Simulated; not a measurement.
Records of electronic-structure calculations.

## Simulated STM of Cu(100)-c(2x2)-S, top site

The cell holds 9 atoms: 8 Cu and 1 S. Its edges and angles: a = 3.610 Å, b = 3.610 Å, c = 24.832 Å, α = 90.0°, β = 90.0°, γ = 90.0°. Vacuum lies along c.

```yaml
method: plane-wave DFT, PBE, built-in PAW; Tersoff-Hamann images (and 1 further level or step)
program: unnamed code
settings_of_one_run: cutoff 420 eV, 16×16×1 k-mesh, Fermi-Dirac occupations, smearing width 0.05 eV, surface Cu(100)-c(2x2)-S, top site, biases (-0.3, -1, -2, 0.3, 1, 2) V, heights (3, 5) Å
cost: 4 runs, 4.5 min in all on 4 threads of Arm Neoverse V2, shared host (the runs of this entry)
notes: The program’s warnings: published levels not confirmed and xc potential rough in thin density. The in-plane cell was held at the value typed in, not relaxed.
work_function: 5.11 eV
filled_states_sample_bias_minus_0p3_v_setpoint_the_mean_density_at_3_a: corrugation 0.33 Å, highest over S
filled_states_sample_bias_minus_0p3_v_setpoint_the_mean_density_at_5_a: corrugation 0.13 Å, highest over S
filled_states_sample_bias_minus_1_v_setpoint_the_mean_density_at_3_a: corrugation 0.27 Å, highest over S
filled_states_sample_bias_minus_1_v_setpoint_the_mean_density_at_5_a: corrugation 0.10 Å, highest over S
filled_states_sample_bias_minus_2_v_setpoint_the_mean_density_at_3_a: corrugation 0.18 Å, highest over S
filled_states_sample_bias_minus_2_v_setpoint_the_mean_density_at_5_a: corrugation 0.026 Å, highest over S
empty_states_sample_bias_plus_0p3_v_setpoint_the_mean_density_at_3_a: corrugation 0.54 Å, highest over S
empty_states_sample_bias_plus_0p3_v_setpoint_the_mean_density_at_5_a: corrugation 0.28 Å, highest over S
empty_states_sample_bias_plus_1_v_setpoint_the_mean_density_at_3_a: corrugation 0.32 Å, highest over S
empty_states_sample_bias_plus_1_v_setpoint_the_mean_density_at_5_a: corrugation 0.095 Å, highest over S
empty_states_sample_bias_plus_2_v_setpoint_the_mean_density_at_3_a: corrugation 0.21 Å, highest over Cu
empty_states_sample_bias_plus_2_v_setpoint_the_mean_density_at_5_a: corrugation 0.037 Å, highest over Cu
```

The bright spots lie over S in the filled states and over S or, by bias and height, over Cu in the empty states, with corrugations from 0.026 to 0.54 Å. Atoms moved by up to 1.9 Å in the relaxation, so the end structure is to be read from its coordinates and not from the name.

[Logs are printed without paths, hosts, clocks, repeated set-up lines and the standing remarks that a program may print on its own settings, such as how far it seeks lower states.]

[Hosts, paths, dates, database ids (printed as entryN), source tags and the programs' standing remarks are cut or masked in the printed files.]
